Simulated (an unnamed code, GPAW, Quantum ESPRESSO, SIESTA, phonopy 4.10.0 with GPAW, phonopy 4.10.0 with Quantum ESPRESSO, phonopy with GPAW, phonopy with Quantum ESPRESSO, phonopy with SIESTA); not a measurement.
**SrTa3 (Pm-3m): frozen phonons in the unit cell**

Wanted: relaxed cell and Γ modes of SrTa3 (Pm-3m), from more than one program.

Calculated with Quantum ESPRESSO 7.5; DFT PBEsol, scalar-relativistic, plane waves, PseudoDojo norm-conserving pseudopotentials (first level).

Report form: the programs' logs are mostly left out.

The structure was built from a prototype and need not be the compound's stable phase.

### Step 1. Set-up

The structure is cubic, space group Pm-3m (No. 221). Conventional cell: a = 4.712 Å, b = 4.712 Å, c = 4.712 Å, α = 90.00°, β = 90.00°, γ = 90.00°. Nearest to Sr lie 12 Ta at 3.33 Å. Nearest to Ta lie 4 Sr at 3.33 Å and 8 Ta at 3.33 Å. Farther neighbours are not listed.

### Step 2. A first look

A cheap run with smearing and empty bands tells whether the crystal has a gap, which sets the smearing width and the k meshes later on.

This step: DFT PBEsol, scalar-relativistic, plane waves, PAW; PAW set soft_1 (unnamed code).

File input.yaml:

```yaml
crystal:
  lattice:
    - [4.71229616, 0.0, 0.0]
    - [0.0, 4.71229616, 0.0]
    - [0.0, 0.0, 4.71229616]
  atoms:
    - { symbol: Sr, position: [0.0, 0.0, 0.0] }
    - { symbol: Ta, position: [0.0, 0.5, 0.5] }
    - { symbol: Ta, position: [0.5, 0.0, 0.5] }
    - { symbol: Ta, position: [0.5, 0.5, 0.0] }
kpoints:
  mp_grid: { grid: [4, 4, 4] }
hamiltonian:
  xc: pbesol
  pseudopotentials: { kind: paw, paw: { folder: soft_1 }, xc_functional: pbe }
scf:
  occupations: { method: gaussian, width: 0.1 }
output:
  forces: true
  stress: true
  eigenvalues: true
```

Started as:

```bash
dft run input.yaml --threads 4 --pin off --max-ram 9216MiB --backend cpu --events-out ev --progress --plain --runs-dir out
```

It took 0.73 s on 4 threads of Arm Neoverse V1, shared host; peak memory 0.36 GiB.

Numbers from this step:

```yaml
pressure: -17.16 GPa
volume_per_atom: 26.16 Å³
gap_on_the_k_mesh: 0 eV
```

No gap opens on this mesh, so smearing is kept; the start stands at -17 GPa.

### Step 3. Relaxing the cell, Quantum ESPRESSO PBEsol

A level has its own equilibrium cell, which is sought here; levels that aren't relaxed below take the first one's cell. Plane waves with PseudoDojo NC potentials: the basis doesn't move with the atoms and converges with the cutoff.

This step: DFT PBEsol, scalar-relativistic, plane waves, PseudoDojo norm-conserving pseudopotentials (Quantum ESPRESSO 7.5).

File relax.py:

```python
import os
import numpy as np
from ase.io import read, write
from ase.calculators.espresso import Espresso, EspressoProfile
from ase.constraints import FixSymmetry
from ase.optimize import BFGS
from ase.filters import FrechetCellFilter

def calculator(label):
    return Espresso(profile=EspressoProfile(command='mpirun -n 4 pw.x -nk 4', pseudo_dir=os.path.abspath('pseudo')), directory=label,
                    pseudopotentials={'Sr': 'Sr.upf', 'Ta': 'Ta.upf'}, kpts=(10, 10, 10),
                    input_data=dict(ecutwfc=71.0, ecutrho=284.0, occupations='smearing', smearing='fd', degauss=0.00735, conv_thr=1e-10,
                                    mixing_beta=0.7, electron_maxstep=200, tprnfor=True, tstress=True, disk_io='none'))

atoms = read('POSCAR')
atoms.set_constraint(FixSymmetry(atoms, symprec=1e-3))
atoms.calc = calculator('relax')
opt = BFGS(FrechetCellFilter(atoms), trajectory='relax.traj')
if not opt.run(fmax=0.002, steps=80):
    raise RuntimeError('relaxation not converged')
print('cell', atoms.cell.cellpar().round(4), 'volume per atom', round(atoms.get_volume() / len(atoms), 4))
```

File POSCAR:

```
Sr Ta
 1.0000000000000000
     4.7122961600000002    0.0000000000000000    0.0000000000000000
     0.0000000000000000    4.7122961600000002    0.0000000000000000
     0.0000000000000000    0.0000000000000000    4.7122961600000002
 Sr  Ta 
   1   3
Direct
  0.0000000000000000  0.0000000000000000  0.0000000000000000
  0.0000000000000000  0.5000000000000000  0.5000000000000000
  0.5000000000000000  0.0000000000000000  0.5000000000000000
  0.5000000000000000  0.5000000000000000  0.0000000000000000
```

Started as:

```bash
python relax.py
```

The steps of the relaxation:

| step | energy less that of the first step (eV) | volume (Å³) |
| --- | --- | --- |
| 1 | 0.0000 | 104.64 |
| 2 | -0.3040 | 101.62 |
| 3 | -1.2752 | 87.46 |
| 4 | -1.3425 | 82.38 |
| 5 | -1.3456 | 83.26 |
| 6 | -1.3456 | 83.22 |

| conventional cell, symmetrised | before | after | change |
| --- | --- | --- | --- |
| a (Å) | 4.712 | 4.366 | -7.3 % |
| b (Å) | 4.712 | 4.366 | -7.3 % |
| c (Å) | 4.712 | 4.366 | -7.3 % |
| volume (Å³/atom) | 26.16 | 20.81 | -20.5 % |

The relaxed structure:

```xyz
4
Lattice="4.3660 0.0000 0.0000 0.0000 4.3660 0.0000 0.0000 0.0000 4.3660" Properties=species:S:1:pos:R:3 pbc="T T T"
Sr    0.0000    0.0000    0.0000
Ta    0.0000    2.1830    2.1830
Ta    2.1830    0.0000    2.1830
Ta    2.1830    2.1830    0.0000
```

Numbers from this step:

* volume per atom: 20.81 Å³

The cutoff is raised for this step, since the stress converges more slowly than the forces and a low one would shrink the cell.

### Step 4. Forces on displaced atoms, Quantum ESPRESSO PBEsol (own cell)

At the zone centre all cells move alike, so single atoms of the unit cell are moved, by 0.02 Å along the few directions that symmetry leaves unlike.

File forces.py:

```python
import os
import numpy as np
from ase.io import read, write
from ase.calculators.espresso import Espresso, EspressoProfile
from glob import glob

def calculator(label):
    return Espresso(profile=EspressoProfile(command='mpirun -n 4 pw.x -nk 4', pseudo_dir=os.path.abspath('pseudo')), directory=label,
                    pseudopotentials={'Sr': 'Sr.upf', 'Ta': 'Ta.upf'}, kpts=(10, 10, 10),
                    input_data=dict(ecutwfc=56.0, ecutrho=224.0, occupations='smearing', smearing='fd', degauss=0.00735, conv_thr=1e-10,
                                    mixing_beta=0.7, electron_maxstep=200, tprnfor=True, tstress=False, disk_io='none'))

forces = []
for name in sorted(glob('POSCAR-*')):
    atoms = read(name, format='vasp')
    atoms.calc = calculator(name.replace('POSCAR', 'disp'))
    forces.append(atoms.get_forces())
    print(name, 'energy', round(atoms.get_potential_energy(), 6), 'eV  largest force', round(float(abs(forces[-1]).max()), 5), 'eV/A', flush=True)
np.save('forces.npy', np.array(forces))
```

File POSCAR:

```
Sr Ta
 1.0000000000000000
     4.3659705999999980    0.0000000000000000    0.0000000000000000
     0.0000000000000000    4.3659705999999980    0.0000000000000000
     0.0000000000000000    0.0000000000000000    4.3659705999999980
 Sr  Ta 
   1   3
Direct
  0.0000000000000000  0.0000000000000000  0.0000000000000000
  0.0000000000000000  0.5000000000000000  0.5000000000000000
  0.5000000000000000  0.0000000000000000  0.5000000000000000
  0.5000000000000000  0.5000000000000000  0.0000000000000000
```

File displace.py:

```python
import phonopy
from phonopy.interface.calculator import read_crystal_structure, write_supercells_with_displacements

cell, info = read_crystal_structure('POSCAR', interface_mode='vasp')
ph = phonopy.Phonopy(cell, supercell_matrix=[1, 1, 1], primitive_matrix='P')
ph.generate_displacements(distance=0.02)
write_supercells_with_displacements('vasp', ph.supercell, ph.supercells_with_displacements)
ph.save('phonopy_disp.yaml')
print(len(ph.supercells_with_displacements), 'displaced supercells of', len(ph.supercell), 'atoms')
```

Started as:

```bash
python displace.py
python forces.py
```

The largest force components lie between 0.071 and 0.17 eV/Å.

### Step 5. Force constants by phonopy, Quantum ESPRESSO PBEsol (own cell)

Forces over shifts give the constants, symmetry fills in the rest, and the drift of the forces is removed so that the acoustic modes vanish at Γ.

File phonons.py:

```python
import numpy as np
import phonopy

ph = phonopy.load('phonopy_disp.yaml', produce_fc=False, is_nac=False)
f = np.load('forces.npy')
ph.forces = f - f.mean(axis=1, keepdims=True)
ph.produce_force_constants()
ph.symmetrize_force_constants()
ph.run_qpoints([[0, 0, 0]])
print('THz', np.round(ph.qpoints.frequencies[0], 3))
ph.set_irreps([0, 0, 0], degeneracy_tolerance=0.05)
ph.show_irreps()
```

Started as:

```bash
python phonons.py
```

Numbers from this step:

| Property | Result |
| --- | --- |
| highest optical zone-centre mode (no LO-TO term) | 187.1 cm⁻¹ |
| lowest optical zone-centre mode | -61.98 cm⁻¹ |

No LO-TO term; unit eigenvectors of the mass-weighted matrix. Modes at Γ, with each element's share of the kinetic energy (negative means imaginary):

| mode | frequency (cm⁻¹) | symmetry | Sr % | Ta % |
| --- | --- | --- | --- | --- |
| 1 | -62.0 | T1u | 11 | 89 |
| 2 | -62.0 | T1u | 11 | 89 |
| 3 | -62.0 | T1u | 11 | 89 |
| 4 | 0.0 | T1u | 14 | 86 |
| 5 | 0.0 | T1u | 14 | 86 |
| 6 | 0.0 | T1u | 14 | 86 |
| 7 | 80.0 | T2u | 0 | 100 |
| 8 | 80.0 | T2u | 0 | 100 |
| 9 | 80.0 | T2u | 0 | 100 |
| 10 | 187.1 | T1u | 75 | 25 |
| 11 | 187.1 | T1u | 75 | 25 |
| 12 | 187.1 | T1u | 75 | 25 |

Displacements in mode 2 (-62.0 cm⁻¹), the largest set to 1:
```
Sr1  0.08 -0.11 -0.56
Ta2 -0.14 -0.07 -0.36
Ta3  0.05  0.20 -0.36
Ta4  0.05 -0.07  1.00
```

Displacements in mode 12 (187.1 cm⁻¹), the largest set to 1:
```
Sr1  1.00  0.00  0.00
Ta2  0.07  0.00  0.00
Ta3 -0.28  0.00  0.00
Ta4 -0.28  0.00  0.00
```

The lowest optical mode at Γ is imaginary, 62i cm⁻¹.

### Step 6. Relaxing the cell, GPAW LDA

A level has its own equilibrium cell, which is sought here; levels that aren't relaxed below take the first one's cell. Plane waves don't move with the atoms and converge with the cutoff; the PAW setups add fixed atomic parts.

This step: DFT LDA, scalar-relativistic, plane waves, GPAW PAW setups (GPAW 26.7.0).

File relax.py:

```python
import os
import numpy as np
from ase.io import read, write
from gpaw import GPAW, PW, FermiDirac
from ase.constraints import FixSymmetry
from ase.optimize import BFGS
from ase.filters import FrechetCellFilter

def calculator(label):
    return GPAW(mode=PW(650), xc='LDA', kpts={'size': (10, 10, 10), 'gamma': True}, occupations=FermiDirac(0.1),
                convergence={'forces': 1e-4, 'density': 1e-7}, maxiter=200, txt=label + '.txt')

atoms = read('POSCAR')
atoms.set_constraint(FixSymmetry(atoms, symprec=1e-3))
atoms.calc = calculator('relax')
opt = BFGS(FrechetCellFilter(atoms), trajectory='relax.traj')
if not opt.run(fmax=0.002, steps=80):
    raise RuntimeError('relaxation not converged')
print('cell', atoms.cell.cellpar().round(4), 'volume per atom', round(atoms.get_volume() / len(atoms), 4))
```

POSCAR is that of step 4.

Started as:

```bash
mpirun -n 4 gpaw python relax.py
```

Relaxation path:

| step | energy less that of the first step (eV) | volume (Å³) |
| --- | --- | --- |
| 1 | 0.0000 | 83.22 |
| 2 | -0.0065 | 82.86 |
| 3 | -0.0221 | 80.93 |
| 4 | -0.0222 | 80.97 |

| conventional cell, symmetrised | before | after | change |
| --- | --- | --- | --- |
| a (Å) | 4.366 | 4.326 | -0.9 % |
| b (Å) | 4.366 | 4.326 | -0.9 % |
| c (Å) | 4.366 | 4.326 | -0.9 % |
| volume (Å³/atom) | 20.81 | 20.24 | -2.7 % |

Final coordinates:

```
CELL_PARAMETERS angstrom
4.32629 0.00000 0.00000
0.00000 4.32629 0.00000
0.00000 0.00000 4.32629
ATOMIC_POSITIONS crystal
Sr 0.00000 0.00000 0.00000
Ta 0.00000 0.50000 0.50000
Ta 0.50000 0.00000 0.50000
Ta 0.50000 0.50000 0.00000
```

Numbers from this step:

- volume per atom: 20.24 Å³

Its volume is 2.7 % below that of the first level. The cutoff is raised for this step, since the stress converges more slowly than the forces and a low one would shrink the cell.

### Step 7. Forces on displaced atoms, GPAW LDA (own cell)

File forces.py:

```python
import os
import numpy as np
from ase.io import read, write
from gpaw import GPAW, PW, FermiDirac
from glob import glob
from ase.parallel import parprint, world

def calculator(label):
    return GPAW(mode=PW(600), xc='LDA', kpts={'size': (10, 10, 10), 'gamma': True}, occupations=FermiDirac(0.1),
                convergence={'forces': 1e-4, 'density': 1e-7}, maxiter=200, txt=label + '.txt')

forces = []
for name in sorted(glob('POSCAR-*')):
    atoms = read(name, format='vasp')
    atoms.calc = calculator(name.replace('POSCAR', 'disp'))
    forces.append(atoms.get_forces())
    parprint(name, 'energy', round(atoms.get_potential_energy(), 6), 'eV  largest force', round(float(abs(forces[-1]).max()), 5), 'eV/A', flush=True)
if world.rank == 0:
    np.save('forces.npy', np.array(forces))
```

File POSCAR:

```
Sr Ta
 1.0000000000000000
     4.3262850999999971    0.0000000000000000    0.0000000000000000
     0.0000000000000000    4.3262850999999971    0.0000000000000000
     0.0000000000000000    0.0000000000000000    4.3262850999999971
 Sr  Ta 
   1   3
Direct
  0.0000000000000000  0.0000000000000000  0.0000000000000000
  0.0000000000000000  0.5000000000000000  0.5000000000000000
  0.5000000000000000  0.0000000000000000  0.5000000000000000
  0.5000000000000000  0.5000000000000000  0.0000000000000000
```

displace.py is that of step 4.

Started as:

```bash
python displace.py
mpirun -n 4 gpaw python forces.py
```

Worked out from the results:

```yaml
net_force_left_over_by_displaced_cell: 0, 0 eV/Å
```

The largest force components lie between 0.074 and 0.17 eV/Å.

### Step 8. From forces to phonons, GPAW LDA (own cell)

phonons.py is that of step 5.

Started as:

```bash
python phonons.py
```

Worked out from the results:

| Item | Value |
| --- | --- |
| highest optical zone-centre mode (no LO-TO term) | 189.6 cm⁻¹ |
| lowest optical zone-centre mode | -68.04 cm⁻¹ |

No LO-TO term; unit eigenvectors of the mass-weighted matrix. The modes at Γ (shares of kinetic energy by element, %) (negative means imaginary):

| mode | frequency (cm⁻¹) | symmetry | Sr % | Ta % |
| --- | --- | --- | --- | --- |
| 1 | -68.0 | T1u | 11 | 89 |
| 2 | -68.0 | T1u | 11 | 89 |
| 3 | -68.0 | T1u | 11 | 89 |
| 4 | 0.0 | T1u | 14 | 86 |
| 5 | 0.0 | T1u | 14 | 86 |
| 6 | 0.0 | T1u | 14 | 86 |
| 7 | 78.2 | T2u | 0 | 100 |
| 8 | 78.2 | T2u | 0 | 100 |
| 9 | 78.2 | T2u | 0 | 100 |
| 10 | 189.6 | T1u | 75 | 25 |
| 11 | 189.6 | T1u | 75 | 25 |
| 12 | 189.6 | T1u | 75 | 25 |

Displacements in mode 3 (-68.0 cm⁻¹), the largest set to 1:
```
Sr1  0.00  0.05 -0.58
Ta2  0.00  0.03 -0.36
Ta3  0.00 -0.09 -0.36
Ta4  0.00  0.03  1.00
```

Displacements in mode 11 (189.6 cm⁻¹), the largest set to 1:
```
Sr1  0.00  0.00  1.00
Ta2  0.00  0.00 -0.28
Ta3  0.00  0.00 -0.28
Ta4  0.00  0.00  0.08
```

The highest optical mode goes from 187.1 cm⁻¹ in the first level to 189.6 cm⁻¹, in a cell 2.7 % smaller, which alone would push it that way.

### Step 9. The two compared: Quantum ESPRESSO PBEsol PseudoDojo 56 (own cell) and GPAW LDA 600 (own cell)

Both runs label their modes, so like is set beside like.

Numbers from this step:

| Quantity | Value |
| --- | --- |
| root-mean-square difference | 3.91 cm⁻¹ |
| largest difference | 6.06 cm⁻¹ |

Optical modes, paired by symmetry label. Frequencies side by side, by row:

| q (reciprocal lattice) | mode | Quantum ESPRESSO PBEsol PseudoDojo 56 (own cell) (cm⁻¹) | GPAW LDA 600 (own cell) (cm⁻¹) |
| --- | --- | --- | --- |
| 0 0 0 | 1 | -61.98 | -68.04 |
| 0 0 0 | 2 | -61.98 | -68.04 |
| 0 0 0 | 3 | -61.98 | -68.04 |
| 0 0 0 | 7 | 80 | 78.21 |
| 0 0 0 | 8 | 80 | 78.21 |
| 0 0 0 | 9 | 80 | 78.21 |
| 0 0 0 | 10 | 187.1 | 189.6 |
| 0 0 0 | 11 | 187.1 | 189.6 |
| 0 0 0 | 12 | 187.1 | 189.6 |

The largest difference on the solved modes is 6.1 cm⁻¹, 3.2 % of the first level's highest frequency, on a mode that goes from 62i to 68i cm⁻¹.

(Part 1 of 2 ends here.)

[Host names and launcher messages were left out of these logs when they were recorded.]

[Logs are printed without paths, hosts, clocks, repeated set-up lines and the standing remarks that a program may print on its own settings, such as how far it seeks lower states.]

[Hosts, paths, dates, database ids (printed as entryN), source tags and the programs' standing remarks are cut or masked in the printed files.]
